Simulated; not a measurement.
## 1T-MgBr2 under alpha-Ga2Se3 ferroelectric layer, AB: dipole of the cell against applied field, fitted and tested on a withheld row

System: 1T-MgBr2 under alpha-Ga2Se3 ferroelectric layer, AB, 2 Br, 1 Mg, 3 Se and 2 Ga in the cell. Cell as run: a = 3.739, b = 3.739, c = 30.981 Å, angles 90.0, 90.0, 120.0°, 8 atoms.

Method: plane-wave DFT, PBEsol-D3(BJ), built-in PAW; response to a field along the normal, atoms held. The program's warnings: xc potential rough in thin density. Semilocal functionals give gaps that are too small, and excitons are not included. Spin-orbit coupling is left out.

Results; the value marked ? is withheld:

```tsv
applied field (V/Å)	dipole of the cell (e·Å)
-0.05	-0.1267
0	-0.0843
0.05	?
0.1	0.0005
0.2	0.0854
0.3	0.1703
```

Q: What dipole of the cell should the row at applied field = 0.05 V/Å hold? Fit a suitable law to the other rows.

**Law.** In a weak field the induced dipole is proportional to the field, so the points should lie on a straight line whose intercept is the permanent dipole. In symbols, p = c0 + c1 F, with dipole of the cell in e·Å.

**Fit.** Least squares on 5 rows: the means are 0.11 for F and 0.00904 for the value; the sums about the means are Sxx = 0.082 and Sxy = 0.069583. So c1 = Sxy/Sxx = 0.848573 and c0 = 0.00904 − c1 × 0.11 = -0.084303.

```tsv
applied field (V/Å)	computed	fit	computed − fit
-0.05	-0.1267	-0.12673	0.00003
0	-0.0843	-0.08430	0.00000
0.1	0.0005	0.00055	-0.00005
0.2	0.0854	0.08541	-0.00001
0.3	0.1703	0.17027	0.00003
```

The slope, 0.849 e Å²/V, is the response of the cell; times 14.40 eV Å it is a polarisability volume α of 12.2 Å³. Over the cell's area of 12.11 Å², 4πα/A = 12.7 Å, which in a slab model is d (1 − 1/ε).

**Prediction.** At applied field = 0.05 V/Å the law predicts -0.04187 e·Å. The computed value is -0.0419 e·Å, within one unit of its last digit of the prediction. The row lies between fitted rows, so this is an interpolation. The miss is of the size of the rounding of the printed values.

Measured cost of this study's runs, whether or not they are used above (PBEsol-D3(BJ), MgGa2Se3Br2, 8 atoms, k-mesh 12×12×1, cutoff 420 eV), all on 4 threads of AMD EPYC 9R14 (Zen 4), shared host:

| run | runs | wall time |
| --- | --- | --- |
| SCF, bands and DOS | 2 | 28 to 30 s each |
| SCF and bands | 4 | 17 to 18 s each |

[Logs are printed without paths, hosts, clocks, repeated set-up lines and the standing remarks that a program may print on its own settings, such as how far it seeks lower states.]

[Hosts, paths, dates, database ids (printed as entryN), source tags and the programs' standing remarks are cut or masked in the printed files.]

[Maps of the electrostatic potential energy from the program leave out the sawtooth potential of an applied field or a dipole correction, so their vacuum need not be flat; planar profiles and work functions include it.]
